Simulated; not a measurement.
# Ru2Rh3, from a guessed structure to a relaxed one

Starting from a made-up structure for Ru2Rh3, the aim is the relaxed cell, its shortest contacts and, where a second run follows, its electronic structure.

Calculated with an electronic-structure code; DFT, PBEsol, plane-wave PAW, files of the set soft_1, scalar-relativistic, no spin, cell and ions relaxed at zero pressure; PAW set soft_1.

## Step 1: The structure

Symmetry: P-3m1, No. 164, trigonal system. The conventional cell has a = 3.899 Å, b = 3.899 Å, c = 4.739 Å, α = 90.00°, β = 90.00°, γ = 120.00°. Nearest to Rh lie 5 Ru at 2.35 to 2.43 Å. Nearest to Rh lie 6 Ru at 2.36 Å. Nearest to Ru lie 8 Rh at 2.35 to 2.43 Å. Farther neighbours are not listed.

## Step 2: Relaxation of the guess

The guess takes its coordinates from another compound and its volume from a rule, so the cell and any free coordinates are relaxed together.

The input, input.yaml:

```yaml
crystal:
  lattice:
    - [3.899, 0.0, 0.0]
    - [-1.9495, 3.376633049, 0.0]
    - [0.0, 0.0, 4.739]
  atoms:
    - { symbol: Rh, position: [0.666666667, 0.333333333, 0.3442] }
    - { symbol: Rh, position: [0.333333333, 0.666666667, 0.6558] }
    - { symbol: Rh, position: [0.0, 0.0, 0.0] }
    - { symbol: Ru, position: [0.666666667, 0.333333333, 0.8473] }
    - { symbol: Ru, position: [0.333333333, 0.666666667, 0.1527] }
kpoints:
  mp_grid: { grid: [8, 8, 6] }
scf:
  occupations: { method: fermi_dirac, width: 0.05 }
hamiltonian:
  xc: pbesol
  pseudopotentials: { kind: paw, paw: { folder: soft_1 }, xc_functional: pbe }
relax:
  f_tol: 0.015
  max_steps: 70
  cell: {}
output:
  forces: true
  stress: true
```

On the command line:

```console
$ dft run input.yaml --threads 4 --pin off --max-ram 10240MiB --backend cpu --events-out ev --progress --plain --runs-dir out
```

Numbers of over 12 decimals in the logs are rounded to 6 here.

The log of the run:

```text
Engine: dft, aarch64-unknown-linux-gnu
Pseudopotentials: kind: paw
Pseudopotential: Rh, paw, valence charge 17, recommended cutoff 420 eV (normal), soft_1/Rh.paw
Pseudopotential: Ru, paw, valence charge 16, recommended cutoff 420 eV (normal), soft_1/Ru.paw
Functional definition: PBEsol
  exchange = pbesol_x
  correlation = pbesol_c
Crystal: 5 atoms, lattice volume = 62.391 Å³
Basis set: ecut = 420 eV, 1239 PW (Γ), exchange–correlation on 54×54×64 points (8 copies of the dense FFT grid, shifted against one another)
Bands: 50, of which v1, the nominal top of the filled ones, is band 42 counted from 1 (41 counted from 0)
Symmetry: 12 space group operations
Space group: P-3m1 (ITA 164), of the structure as read, at distance tolerance 4.0e-5 Å
k-points: 50 of 384
Non-local potential: Rh, projectors of the file, l = 0: 3, l = 1: 2, l = 2: 2, l = 3: 1
Non-local potential: Ru, projectors of the file, l = 0: 3, l = 1: 2, l = 2: 2, l = 3: 1
PAW form: soft (Blöchl's): semilocal exchange-correlation on the pseudo side does not see the compensation charge
PAW frozen core: Rh, regenerated for the run's functional, and the local potential with it (the file was generated under x = pbe(κ = 0.804, μ = 0.219515), c = pbe(β = 0.066725))
PAW frozen core: Ru, regenerated for the run's functional, and the local potential with it (the file was generated under x = pbe(κ = 0.804, μ = 0.219515), c = pbe(β = 0.066725))
PAW one-centre angular grid: Rh, 590 points (default); XC on 64 Gauss nodes
PAW one-centre angular grid: Ru, 590 points (default); XC on 64 Gauss nodes
Initial density: superposition of atomic densities (chi_scale 0.1, normalization cell, long waves kept (reshape's long-wave potential 0.00 eV rms))
Initial wavefunctions: pseudopotential atomic-orbital guess
Functional: x = pbesol(κ = 0.804, μ = 0.123457), c = pbesol(β = 0.046)
SCF iter   1: F=—  HF=-30645.152125 eV  |F-HF|=—  |Δ(HF+E_count)|=         —  Δρ=1.18e-1  dr2=9.01e0  ethr=3.10e-3  ⟨swp⟩=6.5  Hψ=9128  notcnv=0
preconditioner: auto → Kerker (q_TF=auto, 2.861 Å⁻¹)  [metal: Δε(μ)=0.002 eV  Ē_g=6.898 eV  σ=0.050 eV  W_gap=0.01  n_scr=22 (ndim 8)  ℏωp=30.8 eV  f_vac=0.001  D(μ)=5.12/eV (n_scr^D=58)]
SCF iter   2: F=—  HF=-30643.391987 eV  |F-HF|=—  |Δ(HF+E_count)|=    1.76e0  Δρ=5.66e-2  dr2=2.20e0  ethr=3.10e-3  ⟨swp⟩=2.0  Hψ=4334  notcnv=0  defer=17
SCF iter   3: F=—  HF=-30642.927115 eV  |F-HF|=—  |Δ(HF+E_count)|=   4.65e-1  Δρ=9.74e-3  dr2=5.83e-2  ethr=2.66e-3  ⟨swp⟩=2.0  Hψ=3954  notcnv=0  defer=17
SCF iter   4: F=—  HF=-30642.918759 eV  |F-HF|=—  |Δ(HF+E_count)|=   8.36e-3  Δρ=2.29e-3  dr2=7.61e-3  ethr=7.02e-5  ⟨swp⟩=2.5  Hψ=4561  notcnv=0  defer=27
SCF iter   5: F=—  HF=-30642.917883 eV  |F-HF|=—  |Δ(HF+E_count)|=   8.76e-4  Δρ=6.48e-4  dr2=7.00e-4  ethr=9.16e-6  ⟨swp⟩=1.3  Hψ=2490  notcnv=0  defer=27
SCF iter   6: F=—  HF=-30642.917723 eV  |F-HF|=—  |Δ(HF+E_count)|=   1.61e-4  Δρ=2.38e-4  dr2=6.55e-5  ethr=8.44e-7  ⟨swp⟩=2.0  Hψ=3379  notcnv=0  defer=27
SCF iter   7: F=—  HF=-30642.917692 eV  |F-HF|=—  |Δ(HF+E_count)|=   3.09e-5  Δρ=8.35e-5  dr2=6.57e-6  ethr=7.89e-8  ⟨swp⟩=2.0  Hψ=3335  notcnv=0  defer=27
SCF iter   8: F=—  HF=-30642.917691 eV  |F-HF|=—  |Δ(HF+E_count)|=   2.92e-7  Δρ=2.31e-5  dr2=3.85e-7  ethr=7.92e-9  ⟨swp⟩=2.0  Hψ=3251  notcnv=0  defer=27
SCF iter   9: F=-30642.917691 eV  HF=-30642.917691 eV  |F-HF|=1.34e-8  |Δ(HF+E_count)|=   1.91e-8  Δρ=5.45e-6  dr2=2.52e-8  ethr=1.20e-10  ⟨swp⟩=5.0  Hψ=8694  notcnv=0
SCF 1 converged in 9 iterations: F = -30642.917691 eV  dr2 = 2.52e-8
  greatest PAW one-centre occupation: 1.000 electrons in one spin orbital (limit 2), on the Ru atom at site 4 (counted from 0), in its partial waves of l = 0
relax step   1: F+E_penalty+E_count = -30642.91769135 eV  Δ(F+E_penalty+E_count) = +0.000e0 eV  max|allowed force component| = 4.103e0 eV/Å  Δτ_max = 0.0000 Å  P = +83.601 GPa  Ω = 62.391 Å³  (9 SCF iters, dr2 threshold 1.00e-7 eV, accepted)
Crystal: 5 atoms, lattice volume = 71.220 Å³
Basis set: ecut = 420 eV, 1385 PW (Γ), exchange–correlation on 54×54×64 points (8 copies of the dense FFT grid, shifted against one another)
Initial density: handed on by an earlier stage of this run
Initial wavefunctions: those handed on with the density
iter 1 solved again at ethr=8.50e-4 eV; its pass at ethr=3.10e-3 eV (dr2=7.05e-1 eV) is discarded
SCF iter   1: F=—  HF=-30645.930741 eV  |F-HF|=—  |Δ(HF+E_count)|=         —  Δρ=2.36e-2  dr2=7.05e-1  ethr=8.50e-4  ⟨swp⟩=1.0  Hψ=10449  notcnv=0
preconditioner: auto → LDOS  [metal: Δε(μ)=0.009 eV  Ē_g=5.716 eV  σ=0.050 eV  W_gap=0.04  n_scr=22 (ndim 8)  ℏωp=28.9 eV  f_vac=0.015  D(μ)=7.18/eV (n_scr^D=96)  β→1.0]
SCF iter   2: F=—  HF=-30645.896232 eV  |F-HF|=—  |Δ(HF+E_count)|=   3.45e-2  Δρ=7.43e-3  dr2=4.24e-2  ethr=8.49e-4  ⟨swp⟩=2.5  Hψ=3513  notcnv=0
SCF iter   3: F=—  HF=-30645.892246 eV  |F-HF|=—  |Δ(HF+E_count)|=   3.99e-3  Δρ=4.76e-3  dr2=4.01e-2  ethr=5.11e-5  ⟨swp⟩=2.8  Hψ=5483  notcnv=0  defer=1
SCF iter   4: F=—  HF=-30645.884098 eV  |F-HF|=—  |Δ(HF+E_count)|=   8.15e-3  Δρ=2.30e-3  dr2=6.63e-3  ethr=4.83e-5  ⟨swp⟩=2.2  Hψ=3893  notcnv=0  defer=2
SCF iter   5: F=—  HF=-30645.882847 eV  |F-HF|=—  |Δ(HF+E_count)|=   1.25e-3  Δρ=5.67e-4  dr2=5.69e-4  ethr=7.99e-6  ⟨swp⟩=2.4  Hψ=3512  notcnv=0  defer=2
SCF iter   6: F=—  HF=-30645.882765 eV  |F-HF|=—  |Δ(HF+E_count)|=   8.20e-5  Δρ=1.06e-4  dr2=1.42e-5  ethr=6.86e-7  ⟨swp⟩=2.3  Hψ=3458  notcnv=0  defer=2
SCF iter   7: F=—  HF=-30645.882783 eV  |F-HF|=—  |Δ(HF+E_count)|=   1.80e-5  Δρ=1.83e-5  dr2=3.55e-7  ethr=6.02e-10  ⟨swp⟩=3.5  Hψ=10070  notcnv=0
SCF iter   8: F=-30645.882783 eV  HF=-30645.882783 eV  |F-HF|=4.75e-9  |Δ(HF+E_count)|=   1.35e-8  Δρ=3.60e-6  dr2=7.26e-9  ethr=4.27e-10  ⟨swp⟩=2.8  Hψ=7539  notcnv=0
SCF 2 converged in 8 iterations: F = -30645.882783 eV  dr2 = 7.26e-9
relax step   2: F+E_penalty+E_count = -30645.88278268 eV  Δ(F+E_penalty+E_count) = -2.965e0 eV  max|allowed force component| = 1.149e0 eV/Å  Δτ_max = 0.0633 Å  P = +19.680 GPa  Ω = 71.220 Å³  energy of the carried Pulay correction = -1.457e-2 eV  (8 SCF iters, dr2 threshold 5.00e-7 eV, accepted)
Crystal: 5 atoms, lattice volume = 74.433 Å³
Basis set: ecut = 420 eV, 1433 PW (Γ), exchange–correlation on 54×54×64 points (8 copies of the dense FFT grid, shifted against one another)
iter 1 solved again at ethr=1.03e-4 eV; its pass at ethr=3.10e-3 eV (dr2=8.55e-2 eV) is discarded
SCF iter   1: F=—  HF=-30646.253581 eV  |F-HF|=—  |Δ(HF+E_count)|=         —  Δρ=9.86e-3  dr2=8.62e-2  ethr=1.03e-4  ⟨swp⟩=1.1  Hψ=10162  notcnv=0
preconditioner: auto → LDOS  [metal: Δε(μ)=0.031 eV  Ē_g=5.406 eV  σ=0.050 eV  W_gap=0.15  n_scr=22 (ndim 8)  ℏωp=28.2 eV  f_vac=0.015  D(μ)=7.89/eV (n_scr^D=108)  β→1.0]
SCF iter   2: F=—  HF=-30646.247866 eV  |F-HF|=—  |Δ(HF+E_count)|=   5.71e-3  Δρ=3.92e-3  dr2=9.90e-3  ethr=1.03e-4  ⟨swp⟩=2.0  Hψ=4000  notcnv=0
SCF iter   3: F=—  HF=-30646.244838 eV  |F-HF|=—  |Δ(HF+E_count)|=   3.03e-3  Δρ=1.45e-3  dr2=1.97e-3  ethr=1.19e-5  ⟨swp⟩=2.1  Hψ=4348  notcnv=0
SCF iter   4: F=—  HF=-30646.244313 eV  |F-HF|=—  |Δ(HF+E_count)|=   5.25e-4  Δρ=3.90e-4  dr2=1.11e-4  ethr=2.37e-6  ⟨swp⟩=2.0  Hψ=3582  notcnv=0
SCF iter   5: F=—  HF=-30646.244268 eV  |F-HF|=—  |Δ(HF+E_count)|=   4.48e-5  Δρ=9.06e-5  dr2=6.68e-6  ethr=1.34e-7  ⟨swp⟩=2.0  Hψ=3540  notcnv=0
SCF iter   6: F=-30646.244267 eV  HF=-30646.244268 eV  |F-HF|=3.27e-7  |Δ(HF+E_count)|=   4.91e-7  Δρ=2.45e-5  dr2=4.05e-7  ethr=6.02e-10  ⟨swp⟩=3.2  Hψ=9892  notcnv=0
SCF 3 converged in 6 iterations: F = -30646.244267 eV  dr2 = 4.05e-7
relax step   3: F+E_penalty+E_count = -30646.24426727 eV  Δ(F+E_penalty+E_count) = -3.615e-1 eV  max|allowed force component| = 4.119e-1 eV/Å  Δτ_max = 0.0464 Å  P = +5.508 GPa  Ω = 74.433 Å³  energy of the carried Pulay correction = -1.941e-2 eV  (6 SCF iters, dr2 threshold 5.00e-7 eV, accepted)
[...]
relax step   4: F+E_penalty+E_count = -30646.29156628 eV  Δ(F+E_penalty+E_count) = -4.730e-2 eV  max|allowed force component| = 1.419e-1 eV/Å  Δτ_max = 0.0270 Å  P = +1.259 GPa  Ω = 75.672 Å³  energy of the carried Pulay correction = -2.121e-2 eV  (6 SCF iters, dr2 threshold 5.00e-7 eV, accepted)
[...]
relax step   5: F+E_penalty+E_count = -30646.29716931 eV  Δ(F+E_penalty+E_count) = -5.603e-3 eV  max|allowed force component| = 2.967e-2 eV/Å  Δτ_max = 0.0108 Å  P = -0.098 GPa  Ω = 76.100 Å³  energy of the carried Pulay correction = -2.183e-2 eV  (6 SCF iters, dr2 threshold 5.00e-7 eV, accepted)
[...]
relax step   6: F+E_penalty+E_count = -30646.29740896 eV  Δ(F+E_penalty+E_count) = -2.397e-4 eV  max|allowed force component| = 6.080e-3 eV/Å  Δτ_max = 0.0012 Å  P = +0.084 GPa  Ω = 76.038 Å³  energy of the carried Pulay correction = -2.174e-2 eV  (4 SCF iters, dr2 threshold 1.63e-7 eV, accepted)
[...]
relax step   7: F+E_penalty+E_count = -30646.29738135 eV  Δ(F+E_penalty+E_count) = +2.761e-5 eV  max|allowed force component| = 1.514e-3 eV/Å  Δτ_max = 0.0005 Å  P = -0.011 GPa  Ω = 76.065 Å³  energy of the carried Pulay correction = -2.178e-2 eV  (4 SCF iters, dr2 threshold 1.89e-8 eV, accepted)
[...]
relax step   8: F+E_penalty+E_count = -30646.32960346 eV  Δ(F+E_penalty+E_count) = -3.222e-2 eV  max|allowed force component| = 2.931e-3 eV/Å  Δτ_max = 0.0000 Å  P = +0.384 GPa  Ω = 76.065 Å³  stress off target by 4.59e-1 GPa  SCF on the basis re-selected at this cell (its energy is not comparable with the rows above)  (9 SCF iters)
[...]
relax step   9: F+E_penalty+E_count = -30646.32964972 eV  Δ(F+E_penalty+E_count) = -4.626e-5 eV  max|allowed force component| = 2.825e-4 eV/Å  Δτ_max = 0.0005 Å  P = +0.011 GPa  Ω = 76.181 Å³  energy of the carried Pulay correction = -1.039e-4 eV  (4 SCF iters, dr2 threshold 5.00e-7 eV, accepted)
iter 1 solved again at ethr=1.54e-7 eV; its pass at ethr=3.10e-3 eV (dr2=1.27e-4 eV) is discarded
SCF iter   1: F=—  HF=-30646.329668 eV  |F-HF|=—  |Δ(HF+E_count)|=         —  Δρ=3.50e-4  dr2=1.96e-6  ethr=1.54e-7  ⟨swp⟩=3.9  Hψ=15111  notcnv=0
preconditioner: auto → LDOS  [metal: Δε(μ)=0.007 eV  Ē_g=5.257 eV  σ=0.050 eV  W_gap=0.04  n_scr=22 (ndim 8)  ℏωp=27.9 eV  f_vac=0.015  D(μ)=8.23/eV (n_scr^D=108)  β→1.0]
SCF iter   2: F=—  HF=-30646.329744 eV  |F-HF|=—  |Δ(HF+E_count)|=   7.62e-5  Δρ=5.94e-6  dr2=2.39e-8  ethr=2.36e-9  ⟨swp⟩=1.8  Hψ=2957  notcnv=0
SCF iter   3: F=—  HF=-30646.329744 eV  |F-HF|=—  |Δ(HF+E_count)|=   2.40e-9  Δρ=5.84e-6  dr2=2.38e-8  ethr=2.88e-11  ⟨swp⟩=2.6  Hψ=4696  notcnv=0
SCF iter   4: F=—  HF=-30646.329744 eV  |F-HF|=—  |Δ(HF+E_count)|=   6.73e-9  Δρ=1.56e-6  dr2=1.58e-9  ethr=2.87e-11  ⟨swp⟩=2.0  Hψ=3381  notcnv=0
SCF iter   5: F=-30646.329744 eV  HF=-30646.329744 eV  |F-HF|=4.00e-11  |Δ(HF+E_count)|=  4.47e-10  Δρ=2.20e-7  dr2=4.32e-11  ethr=1.00e-12  ⟨swp⟩=3.5  Hψ=10747  notcnv=0
SCF 10 converged in 5 iterations: F = -30646.329744 eV  dr2 = 4.32e-11
relax step  10: F+E_penalty+E_count = -30646.32974415 eV  Δ(F+E_penalty+E_count) = -9.443e-5 eV  max|allowed force component| = 2.749e-4 eV/Å  Δτ_max = 0.0000 Å  P = +0.010 GPa  Ω = 76.181 Å³  stress off target by 1.15e-2 GPa  SCF on the basis re-selected at this cell (its energy is not comparable with the rows above)  (5 SCF iters)
basis re-selected at this cell: Δ(F+E_penalty+E_count) = -9.443e-5 eV, ΔP = -0.000 GPa vs the last step (what re-selecting the basis moved, of the pressure what is left beyond the Pulay correction that the steps carried, after the strain that the cell walked since its last selection, with what the two solves' SCF thresholds leave and, on support functions, any second-order correction that the steps lacked; it is no m [...]
SCF converged after 5 iterations
Free energy (F): -30646.329744 eV
Harris-Foulkes:  -30646.329744 eV  (|F-HF|=4.00e-11)
Internal energy: -30646.263839 eV  (E = F + TS)
E sigma→0 (E₀):  -30646.296792 eV
Entropy (-TS):   -0.065905 eV (-13.181 meV/atom)
Fermi energy:    19.784041 eV
--- Per-component energies (eV) ---
  E_band       = -603.364046
  E_kinetic    = 2532.121463
  E_local      = -8353.952721  (includes V_loc(G=0)·N_el)
  E_nonlocal   = 1735.003536
  E_hartree    = 3056.432199
  E_xc         = -937.790306
  E_vxc        = -1183.991779  (∫ρ·V_xc dr)
  E_paw        = -17502.751589  (= ΣΔE_a)
  E_vpaw       = -1445.410236  (= ΣTr[D̂ρ^β])
  E_aug_tail   = 0.001739  (compensation charges beyond the density's cutoff)
  E_ewald      = -11176.663356
  E_core_change = 1.335195  (= ΣΔE_core)
  E_smearing   = -0.065905  (= −TS)
  E_closure    = 0.000000  (closes the sum)
  Σ components = -30646.329744   (vs F -30646.329744, Δ=0.00e0)
--- Forces (eV/Å), atoms counted from 1 ---
  atom   1  Rh     0.00000000    -0.00000000     0.00018072
  atom   2  Rh    -0.00000000     0.00000000    -0.00018072
  atom   3  Rh     0.00000000     0.00000000     0.00000000
  atom   4  Ru     0.00000000    -0.00000000    -0.00027486
  atom   5  Ru    -0.00000000     0.00000000     0.00027486
  max |Σ_I F_I| component: 1.85e-17 eV/Å
--- Stress (GPa, compression-positive) ---
        0.009447       0.000000       0.000000
        0.000000       0.009447      -0.000000
        0.000000      -0.000000       0.011487
  P = ⅓ Tr σ = 0.0101 GPa (0.101 kbar)
--- Relaxed structure (8 steps of the walk, 8 accepted, 2 SCFs on fresh bases) ---
  F+E_penalty+E_count = -30646.32974415 eV   max|allowed force component| = 2.749e-4 eV/Å   (the final SCF, on the basis selected at the relaxed cell)
  cell:  # Å, volume = 76.1811 Å³
    - [4.141499, 0, 2.083770115984621e-17]
    - [-2.070749, 3.586643, -1.0418850579923116e-17]
    - [2.5326972506209253e-17, 0, 5.128633]
  atoms:
    - { symbol: Rh, position: [0.666667, 0.333333, 0.373507] }
    - { symbol: Rh, position: [0.333333, 0.666667, 0.626493] }
    - { symbol: Rh, position: [0, 0, 8.785263436050512e-19] }
    - { symbol: Ru, position: [0.666667, 0.333333, 0.867777] }
    - { symbol: Ru, position: [0.333333, 0.666667, 0.132223] }
```

Elapsed: 24 s, on 4 threads of Arm Neoverse V1, shared host; peak memory 0.5 GiB.

Relaxation path:

```
step  energy less that of the first step (eV)  largest force component (eV/Å)  pressure (GPa)  volume (Å³)
   1                                   0.0000                          4.1027           83.60        62.39
   2                                  -2.9651                          1.1489           19.68        71.22
   3                                  -3.3266                          0.4119            5.51        74.43
   4                                  -3.3739                          0.1419            1.26        75.67
   5                                  -3.3795                          0.0297           -0.10        76.10
   6                                  -3.3797                          0.0061            0.08        76.04
   7                                  -3.3797                          0.0015           -0.01        76.06
  8*                                  -3.4119                          0.0029            0.38        76.06
   9                                  -3.4120                          0.0003            0.01        76.18
 10*                                  -3.4121                          0.0003            0.01        76.18
```

Relaxation steps marked * repeat the geometry before them on a plane-wave basis chosen anew for their cell, so energy and pressure can jump there.

The run keeps the 12 symmetry operations that it works with, so distortions that break them were not tested.

```
conventional cell, symmetrised  before  after   change
                         a (Å)   3.899  4.141   +6.2 %
                         b (Å)   3.899  4.141   +6.2 %
                         c (Å)   4.739  5.129   +8.2 %
              volume (Å³/atom)   12.48  15.24  +22.1 %
```

The atoms that moved most (Å, as changes of fractional coordinates times the final cell):

```
atom     dx     dy      dz  length
 Rh1  0.000  0.000   0.150   0.150
 Rh2  0.000  0.000  -0.150   0.150
 Ru4  0.000  0.000   0.105   0.105
 Ru5  0.000  0.000  -0.105   0.105
```

Final coordinates:

```cif
data_structure
_symmetry_space_group_name_H-M 'P 1'
_symmetry_Int_Tables_number 1
_cell_length_a 4.1415
_cell_length_b 4.1415
_cell_length_c 5.1286
_cell_angle_alpha 90.000
_cell_angle_beta 90.000
_cell_angle_gamma 120.000
_cell_volume 76.18
loop_
_atom_site_label
_atom_site_type_symbol
_atom_site_fract_x
_atom_site_fract_y
_atom_site_fract_z
_atom_site_occupancy
Rh1 Rh 0.66667 0.33333 0.37351 1
Rh2 Rh 0.33333 0.66667 0.62649 1
Rh3 Rh 0.00000 0.00000 0.00000 1
Ru4 Ru 0.66667 0.33333 0.86778 1
Ru5 Ru 0.33333 0.66667 0.13222 1
```

Numbers from this step:

| Property | Result |
| --- | --- |
| free energy | -30646.3297 eV |
| energy at zero smearing | -30646.2968 eV |
| smearing term TS | 0.06590 eV |
| Fermi energy | 19.78 eV |
| electrons | 83 |
| symmetry operations | 12 |
| pressure | 0.01013 GPa |

Shortest distances by pair of elements, guess and relaxed (not always the same contact):

```
 pair  guess (Å)  relaxed (Å)
Rh–Ru      2.355        2.485
Rh–Rh      2.692        2.720
Ru–Ru      2.676        2.749
```

The relaxation ends with a largest force component of 2.8e-4 eV/Å and a pressure of 0.01 GPa.

## Step 3: Outcome

```json
{
 "space group, relaxed": "P-3m1",
 "conventional cell": "a = 4.141, b = 4.141, c = 5.129 Å; α = 90.0°, β = 90.0°, γ = 120.0°",
 "volume per atom": "15.24 Å³ (guess 12.48)"
}
```

What this shows: Ru2Rh3 relaxes to P-3m1 with a = 4.141, b = 4.141 and c = 5.129 Å. The guessed volume was 18 % too small. The space group P-3m1 was held in the relaxation, so the end point is a stationary structure within it and may be a saddle against distortions or other arrangements. Mesh and cutoff weren't tested. A vector of the cell changed its length by 8 %, more than the volume shows. No dispersion term is used, so weakly bound directions may come out too long. The runs have no spin, and magnetism wasn't tested. Nothing here tests whether the compound is stable against decomposition.

[Logs are printed without paths, hosts, clocks, repeated set-up lines and the standing remarks that a program may print on its own settings, such as how far it seeks lower states.]

[Hosts, paths, dates, database ids (printed as entryN), source tags and the programs' standing remarks are cut or masked in the printed files.]
